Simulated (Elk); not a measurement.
# SrVO3: cost and accuracy of the basis cutoff

Wanted: the cheapest choice of the basis cutoff that holds the magnetic results of SrVO3.

Calculated with Elk 11.2.3 (patched build); LDA (Perdew-Wang) with U = 4.10 eV, J = 0.90 eV on V d; all-electron APW+lo, Dirac cores, scalar-relativistic bands.

## (1) The structure

It takes space group Pm-3m (No. 221, cubic). The conventional cell has a = 3.841 Å, b = 3.841 Å, c = 3.841 Å, α = 90.00°, β = 90.00°, γ = 90.00°. Sr has 12 O at 2.72 Å nearest. Nearest to V lie 6 O at 1.92 Å. Nearest to O lie 2 V at 1.92 Å and 4 Sr at 2.72 Å. Farther neighbours and most contacts between anions are not listed.

## (2) Rung 1 (rgkmax 4.5), start ferro +

The ladder starts at a small basis and climbs, to see from where on the results stand still.

The last three numbers of an atom's line are a seed field in its sphere. It points against the wanted moment and shrinks by the factor reducebf each loop.

elk.in reads:

```
tasks
  0

xctype
  3

rgkmax
  4.5

nempty
  12

swidth
  0.005

reducebf
  0.6

epsengy
  1e-05

maxscl
  100

lmaxi
  2

gmaxvr
  10.0

spinpol
  .true.

sppath
  './'

avec
  7.25824907208 0.00000000000 0.00000000000
  0.00000000000 7.25824907208 0.00000000000
  0.00000000000 0.00000000000 7.25824907208

atoms
  3
  'Sr.in'
  1
  0.5000000000 0.5000000000 0.5000000000   0.000000 0.000000 0.000000
  'V.in'
  1
  0.0000000000 0.0000000000 0.0000000000   0.000000 0.000000 -0.150000
  'O.in'
  3
  0.5000000000 0.0000000000 0.0000000000   0.000000 0.000000 0.000000
  0.0000000000 0.5000000000 0.0000000000   0.000000 0.000000 0.000000
  0.0000000000 0.0000000000 0.5000000000   0.000000 0.000000 0.000000

ngridk
  6 6 6

dft+u
  1 1
  2 2 0.150672 0.033074
```

Command:

```bash
$ OMP_NUM_THREADS=4 elk
```

Numbers of over 12 decimals in the logs are rounded to 6 here.

The program printed:

```text
Warning(gndstate): forces or DFT+U at lmaxo under 8 : 6
  [figures from our tests cut]: type lmaxo 8 and lmaxapw 10

--- INFO.OUT ---
┌─────────────────────────┐
│ Elk code version 11.2.3 │
└─────────────────────────┘

All units are atomic (Hartree, Bohr, etc.)

┌─────────────────────────────────────────────────┐
│ Ground-state run starting from atomic densities │
└─────────────────────────────────────────────────┘

Lattice vectors :
   7.258249072       0.000000000       0.000000000
   0.000000000       7.258249072       0.000000000
   0.000000000       0.000000000       7.258249072

Species : 1 (Sr)
 parameters loaded from : Sr.in
 name : strontium
 nuclear charge    :   -38.00000000
 electronic charge :    38.00000000
 atomic mass :    159721.4892
 muffin-tin radius :    2.600000000
 number of radial points in muffin-tin :    597
 inner part over the whole radius :   0.9909106339E-02
 number on inner part of muffin-tin    :    424
 approximate nuclear radius :   0.8067967193E-04
 number of mesh points to nuclear radius :    208
 atomic positions (lattice), magnetic fields (Cartesian) :
  1 :   0.00000000  0.00000000  0.00000000    0.00000000  0.00000000  0.00000000

Species : 2 (V)
 parameters loaded from : V.in
 name : vanadium
 nuclear charge    :   -23.00000000
 electronic charge :    23.00000000
 atomic mass :    92860.67382
 muffin-tin radius :    2.045214021
 number of radial points in muffin-tin :    497
 inner part over the whole radius :   0.9775307710E-02
 number on inner part of muffin-tin    :    348
 approximate nuclear radius :   0.6897515165E-04
 number of mesh points to nuclear radius :    165
 atomic positions (lattice), magnetic fields (Cartesian) :
  1 :   0.50000000  0.50000000  0.50000000    0.00000000  0.00000000 -0.15000000

Species : 3 (O)
 parameters loaded from : O.in
 name : oxygen
 nuclear charge    :   -8.000000000
 electronic charge :    8.000000000
 atomic mass :    29165.12205
 muffin-tin radius :    1.533910515
 number of radial points in muffin-tin :    297
 inner part over the whole radius :   0.9722812119E-02
 number on inner part of muffin-tin    :    203
 approximate nuclear radius :   0.5115538663E-04
 number of mesh points to nuclear radius :     88
 atomic positions (lattice), magnetic fields (Cartesian) :
  1 :   0.00000000  0.50000000  0.50000000    0.00000000  0.00000000  0.00000000
  2 :   0.50000000  0.00000000  0.50000000    0.00000000  0.00000000  0.00000000
  3 :   0.50000000  0.50000000  0.00000000    0.00000000  0.00000000  0.00000000

Total number of atoms per unit cell :    5
Total muffin-tin volume :    154.8103782
 ratio of muffin-tin to unit cell volume :   0.4048596264

Spin treatment :
 spin-polarised
 global magnetic field (Cartesian) :    0.000000000       0.000000000       0.000000000
 collinear magnetisation in z-direction

Number of Bravais lattice symmetries :   48
Number of crystal symmetries         :   48
Crystal has inversion symmetry
Real symmetric eigensolver will be used

k-point grid :      6     6     6
k-point offset :    0.000000000       0.000000000       0.000000000
k-point set is reduced with full crystal symmetry group
Total number of k-points :       20

Muffin-tin radius times maximum |G+k| :    4.500000000
 using average radius
Maximum |G+k| for APW functions       :    2.433235909
Maximum (1/2)|G+k|²                   :    2.960318494
Maximum |G| for potential and density :    10.00000000
Constant for pseudocharge density :    7
 order of it for each species :   14  14  12
 order of it for pair densities of each species (exact exchange by exxq0 0: 14) :    7   4   3
Radial integration step length :    1

G-vector grid sizes :     24    24    24
Number of G-vectors :     6451

Maximum angular momentum used for
 APW functions            :    8
 outer part of muffin-tin :    6
 inner part of muffin-tin :    2

Number of empty states         :     60
Total number of valence states :    162
Total number of core states    :     44

Third-order local-orbitals added for an l without core states : T
Total number of local-orbitals :     50

Exchange-correlation functional :      3     0     0
 Perdew-Wang/Ceperley-Alder, Phys. Rev. B 45, 13244 (1992)
 gradient requirement :    0
 local density approximation (LDA)

DFT+U calculation
 fully localised limit (FLL)
 see Phys. Rev. B 52, R5467 (1995)
 species : 2 (V), l = 2, U =   0.15067200, J =   0.03307400

Smearing type :    3
 Fermi-Dirac
Smearing width :   0.5000000000E-02
Effective electronic temperature (K) :    1578.875124

Mixing type :    3
 Broyden mixing, J. Phys. A: Math. Gen. 17, L317 (1984)

Kohn-Sham potential initialised from atomic data

┌──────────────────────────────┐
│ Self-consistent loop started │
└──────────────────────────────┘

┌─────────────────┐
│ Loop number : 1 │
└─────────────────┘

Energies :
 Fermi                       :     0.249652
 sum of occupied eigenvalues :     -2536.1822702320
 electron kinetic            :      4448.6608104841
 core electron kinetic       :      4268.3468736369
 Coulomb                     :     -8627.5131142998
 Coulomb potential           :     -6763.4431875117
 nuclear-nuclear             :     -615.61946158188
 electron-nuclear            :     -9278.0011884536
 Hartree                     :      1266.1075357357
 Madelung                    :     -5245.7915205440
 xc potential                :     -221.36493403923
 xc effective B-field        :    -0.16572841530637E-01
 external B-field            :      0.000000
 exchange                    :     -162.12241209780
 correlation                 :     -7.085060
 DFT+U                       :     0.22826433215640E-01
 electron entropic           :    -0.32939040948931E-02
 total energy                :     -4348.0402435187
 (external B-field energy excluded from total)

Density of states at Fermi energy :    39.24570184
 (states/Hartree/unit cell)

Estimated indirect band gap :   0.5410396966E-02
 from k-point 3 to k-point 8
Estimated direct band gap   :   0.1836423847E-01
 at k-point 3

Charges :
 core                        :    44.00000000
 valence                     :    41.00000000
 interstitial                :    7.778159659
 muffin-tins (core leakage)
  species : 1 (Sr)
   atom 1                    :    35.92020597     (  0.2512249350E-04)
  species : 2 (V)
   atom 1                    :    19.97173227     ( -0.3405187707E-05)
  species : 3 (O)
   atom 1                    :    7.109967369     ( -0.4062689918E-05)
   atom 2                    :    7.109967369     ( -0.4062689918E-05)
   atom 3                    :    7.109967369     ( -0.4062689918E-05)
 total in muffin-tins        :    77.22184034
 total calculated charge     :    84.99953667
 total charge                :    85.00000000
 error                       :   0.4633307060E-03

Moments :
 interstitial                :   0.1890545433
 muffin-tins
  species : 1 (Sr)
   atom 1                    :   0.7273728182E-02
  species : 2 (V)
   atom 1                    :   0.8225657614
  species : 3 (O)
   atom 1                    :  -0.1402543067E-01
   atom 2                    :  -0.1402543067E-01
   atom 3                    :  -0.1402543067E-01
 total in muffin-tins        :   0.7877631975
 total moment                :   0.9768177408

[... earlier loops left out ...]

┌──────────────────┐
│ Loop number : 23 │
└──────────────────┘

Energies :
 Fermi                       :     0.289679
 sum of occupied eigenvalues :     -2532.0274227535
 electron kinetic            :      4451.4332510206
 core electron kinetic       :      4268.4496154223
 Coulomb                     :     -8629.8288096513
 Coulomb potential           :     -6759.5495117580
 nuclear-nuclear             :     -615.61946158188
 electron-nuclear            :     -9286.5204480929
 Hartree                     :      1272.3111000235
 Madelung                    :     -5250.0540537723
 xc potential                :     -223.89239393952
 xc effective B-field        :    -0.18767990733274E-01
 external B-field            :      0.000000
 exchange                    :     -162.07979977265
 correlation                 :     -7.079953
 DFT+U                       :     0.39016872690160E-01
 electron entropic           :    -0.33291706100813E-02
 total energy                :     -4347.5196233026
 (external B-field energy excluded from total)

Density of states at Fermi energy :    39.75456492
 (states/Hartree/unit cell)

Estimated indirect band gap :   0.3211424823E-02
 from k-point 3 to k-point 8
Estimated direct band gap   :   0.1540900968E-01
 at k-point 3

Charges :
 core                        :    44.00000000
 valence                     :    41.00000000
 interstitial                :    8.032512612
 muffin-tins (core leakage)
  species : 1 (Sr)
   atom 1                    :    36.00866499     (  0.2385299081E-04)
  species : 2 (V)
   atom 1                    :    20.64605319     ( -0.3405658237E-05)
  species : 3 (O)
   atom 1                    :    6.770923067     ( -0.4061521842E-05)
   atom 2                    :    6.770923067     ( -0.4061521842E-05)
   atom 3                    :    6.770923067     ( -0.4061521842E-05)
 total in muffin-tins        :    76.96748739
 total calculated charge     :    84.99963130
 total charge                :    85.00000000
 error                       :   0.3687028471E-03

Moments :
 interstitial                :   0.1497745710
 muffin-tins
  species : 1 (Sr)
   atom 1                    :   0.8766437297E-03
  species : 2 (V)
   atom 1                    :   0.8818873383
  species : 3 (O)
   atom 1                    :  -0.1700981176E-01
   atom 2                    :  -0.1700981176E-01
   atom 3                    :  -0.1700981176E-01
 total in muffin-tins        :   0.8317345467
 total moment                :   0.9815091178

┌──────────────────────────────┐
│ Self-consistent loop stopped │
└──────────────────────────────┘

Warning : forces or DFT+U at lmaxo under 8 : 6

Wrote STATE.OUT
```

Run time: 53 s. Hardware: 4 threads of Arm Neoverse V2, shared host; peak memory 0.16 GiB.

Spin moment in the muffin-tin sphere by atom:

| atom | spin moment in the muffin-tin sphere (μB) |
| --- | --- |
| Sr1 | 0.001 |
| V2 | 0.882 |
| O3 | -0.017 |
| O4 | -0.017 |
| O5 | -0.017 |

This step gave:

| Quantity | Value |
| --- | --- |
| magnetization | 0.9815 μB |
| final state | ferromagnetic |

After 23 cycles the largest moment stands at 0.882 μB.

## (3) Rung 2 (rgkmax 5.5), start ferro +

elk.in: that of step 2 with these lines changed.

```diff
@@ -7,3 +7,3 @@
 rgkmax
-  4.5
+  5.5
 
@@ -28,3 +28,3 @@
 gmaxvr
-  10.0
+  12.0
```

Command:

```bash
$ OMP_NUM_THREADS=4 elk
```

The program printed:

```text
Warning(gndstate): forces or DFT+U at lmaxo under 8 : 6
  [figures from our tests cut]: type lmaxo 8 and lmaxapw 10

--- INFO.OUT ---
┌─────────────────────────┐
│ Elk code version 11.2.3 │
└─────────────────────────┘

All units are atomic (Hartree, Bohr, etc.)

┌─────────────────────────────────────────────────┐
│ Ground-state run starting from atomic densities │
└─────────────────────────────────────────────────┘

Lattice vectors :
   7.258249072       0.000000000       0.000000000
   0.000000000       7.258249072       0.000000000
   0.000000000       0.000000000       7.258249072

Species : 1 (Sr)
 muffin-tin radius :    2.600000000
 atomic positions (lattice), magnetic fields (Cartesian) :
  1 :   0.00000000  0.00000000  0.00000000    0.00000000  0.00000000  0.00000000

Species : 2 (V)
 muffin-tin radius :    2.045214021
 atomic positions (lattice), magnetic fields (Cartesian) :
  1 :   0.50000000  0.50000000  0.50000000    0.00000000  0.00000000 -0.15000000

Species : 3 (O)
 muffin-tin radius :    1.533910515
 atomic positions (lattice), magnetic fields (Cartesian) :
  1 :   0.00000000  0.50000000  0.50000000    0.00000000  0.00000000  0.00000000
  2 :   0.50000000  0.00000000  0.50000000    0.00000000  0.00000000  0.00000000
  3 :   0.50000000  0.50000000  0.00000000    0.00000000  0.00000000  0.00000000

Total number of atoms per unit cell :    5
Total muffin-tin volume :    154.8103782
 ratio of muffin-tin to unit cell volume :   0.4048596264

Spin treatment :
 spin-polarised
 global magnetic field (Cartesian) :    0.000000000       0.000000000       0.000000000
 collinear magnetisation in z-direction

Number of Bravais lattice symmetries :   48
Number of crystal symmetries         :   48
Crystal has inversion symmetry
[...]
Madelung                    :     -5251.1392671863
 xc potential                :     -224.03201600164
 xc effective B-field        :    -0.19858680429602E-01
 external B-field            :      0.000000
 exchange                    :     -162.18174235358
 correlation                 :     -7.085563
 DFT+U                       :     0.40940877622334E-01
 electron entropic           :    -0.35275006184590E-02
 total energy                :     -4348.0443887885
 (external B-field energy excluded from total)

Density of states at Fermi energy :    41.71462419
 (states/Hartree/unit cell)

Estimated indirect band gap :   0.2133145225E-01
 from k-point 12 to k-point 3
Estimated direct band gap   :   0.2394619398E-01
 at k-point 12

Charges :
 core                        :    44.00000000
 valence                     :    41.00000000
 interstitial                :    7.585689179
 muffin-tins (core leakage)
  species : 1 (Sr)
   atom 1                    :    36.04102326     (  0.2390688131E-04)
  species : 2 (V)
   atom 1                    :    20.68777848     ( -0.3405683504E-05)
  species : 3 (O)
   atom 1                    :    6.895169695     ( -0.4060170095E-05)
   atom 2                    :    6.895169695     ( -0.4060170095E-05)
   atom 3                    :    6.895169695     ( -0.4060170095E-05)
 total in muffin-tins        :    77.41431082
 total calculated charge     :    85.00002134
 total charge                :    85.00000000
 error                       :   0.2134234144E-04

Moments :
 interstitial                :   0.1284745852
 muffin-tins
  species : 1 (Sr)
   atom 1                    :  -0.1781817588E-03
  species : 2 (V)
   atom 1                    :   0.9173313435
  species : 3 (O)
   atom 1                    :  -0.2464765264E-01
   atom 2                    :  -0.2464765264E-01
   atom 3                    :  -0.2464765264E-01
 total in muffin-tins        :   0.8432102039
 total moment                :   0.9716847891

┌──────────────────────────────┐
│ Self-consistent loop stopped │
└──────────────────────────────┘

Warning : forces or DFT+U at lmaxo under 8 : 6

Wrote STATE.OUT
```

Elapsed: 57 s, on 4 threads; peak memory 0.2 GiB.

Spin moment in the muffin-tin sphere by atom:

| atom | spin moment in the muffin-tin sphere (μB) |
| --- | --- |
| Sr1 | 0.000 |
| V2 | 0.917 |
| O3 | -0.025 |
| O4 | -0.025 |
| O5 | -0.025 |

This step gave:

- magnetization: 0.9717 μB
- final state: ferromagnetic

The largest moment moves by +0.04 μB from rung 1, at 1.1 times its CPU time.

(Continued in part 2 of 2.)

[Logs and program files are shortened in this print: banners, set-up blocks, solver, clock and traceback lines can be left out without a mark of their own.]

[Logs are printed without paths, hosts, clocks, repeated set-up lines and the standing remarks that a program may print on its own settings, such as how far it seeks lower states.]

[Hosts, paths, dates, database ids (printed as entryN), source tags and the programs' standing remarks are cut or masked in the printed files.]

[Where a cell is said to come from a database of computed structures, the database is the Materials Project.]
